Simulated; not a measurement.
# WSeS monolayer, Janus: optical mode 2 E to A'' single part against strain, fitted and tested on a withheld row

System: WSeS monolayer, Janus, 1 W, 1 S and 1 Se in the cell.

Method: DFT PBEsol, scalar-relativistic, plane waves, PAW; PAW set soft_1. Settings shared by all rows: cutoff 420 eV. The width is clamped, so the contraction across the strain that a free sheet shows is left out. These are harmonic frequencies at zero temperature: anharmonic shifts, linewidths and thermal expansion are left out. Spin-orbit coupling is left out, which can matter for the heavy elements here. The starting cell was built on a prototype and not taken from a measurement. The PAW files were made for PBE; the program adapts parts of them to the functional of the run, but their partial waves stay those of PBE, an approximation that was not tested in this session. Only the zone centre was solved, so an instability at another wavevector cannot show here.

Optical modes are counted from below at rest and tracked from member to member by their patterns, and modes that stay within 0.3 cm⁻¹ of each other stand once; the cell is clamped and the atoms are relaxed.

Results; the value marked ? is withheld:

```tsv
strain (%)	optical mode 2 E to A'' single part (cm⁻¹)
-3	202.31
-2	202.48
-1	202.57
0	202.59
1	202.55
2	?
3	202.25
4	202.00
5	201.69
```

Q: Fit the rows given and predict the optical mode 2 E to A'' single part at strain = 2 %.

**Law.** A mode that keeps its pattern shifts smoothly with strain, linearly at first; a cubic holds the slope and its change. In symbols, ω = c0 + c1 x + c2 x² + c3 x³, x in %, with optical mode 2 E to A'' single part in cm⁻¹.

**Fit.** Least squares on 8 rows gives c0 = 202.594, c1 = -0.012279, c2 = -0.034834 and c3 = 2.2350e-4.

```tsv
strain (%)	computed	fit	computed − fit
-3	202.31	202.311	-0.001
-2	202.48	202.477	0.003
-1	202.57	202.571	-0.001
0	202.59	202.594	-0.004
1	202.55	202.547	0.003
3	202.25	202.250	0.000
4	202.00	202.002	-0.002
5	201.69	201.690	0.000
```

At zero strain the mode shifts by -0.0123 cm⁻¹, or -0.00606 %, for each percent of strain.

**Prediction.** At strain = 2 % the law predicts 202.432 cm⁻¹. The computed value is 202.43 cm⁻¹, within one unit of its last digit of the prediction. The row lies between fitted rows, so this is an interpolation. The miss is of the size of the rounding of the printed values.

Wall times in the study that this comes from, which may hold more runs than are used here (PBEsol, WSeS, 3 atoms, cutoff 420 eV), all on 4 threads of Arm Neoverse V1, shared host:

| run | k-mesh | runs | wall time |
| --- | --- | --- | --- |
| cell relaxation | 9×9×1 | 1 | 19 s |
| cell relaxation | 12×12×1 | 2 | 11 to 15 s each |
| DFPT phonons | 12×12×1 | 9 | 67 s to 1.8 min each |
| relaxation of atoms | 12×12×1 | 8 | 40 to 51 s each |

[Logs are printed without paths, hosts, clocks, repeated set-up lines and the standing remarks that a program may print on its own settings, such as how far it seeks lower states.]

[Hosts, paths, dates, database ids (printed as entryN), source tags and the programs' standing remarks are cut or masked in the printed files.]
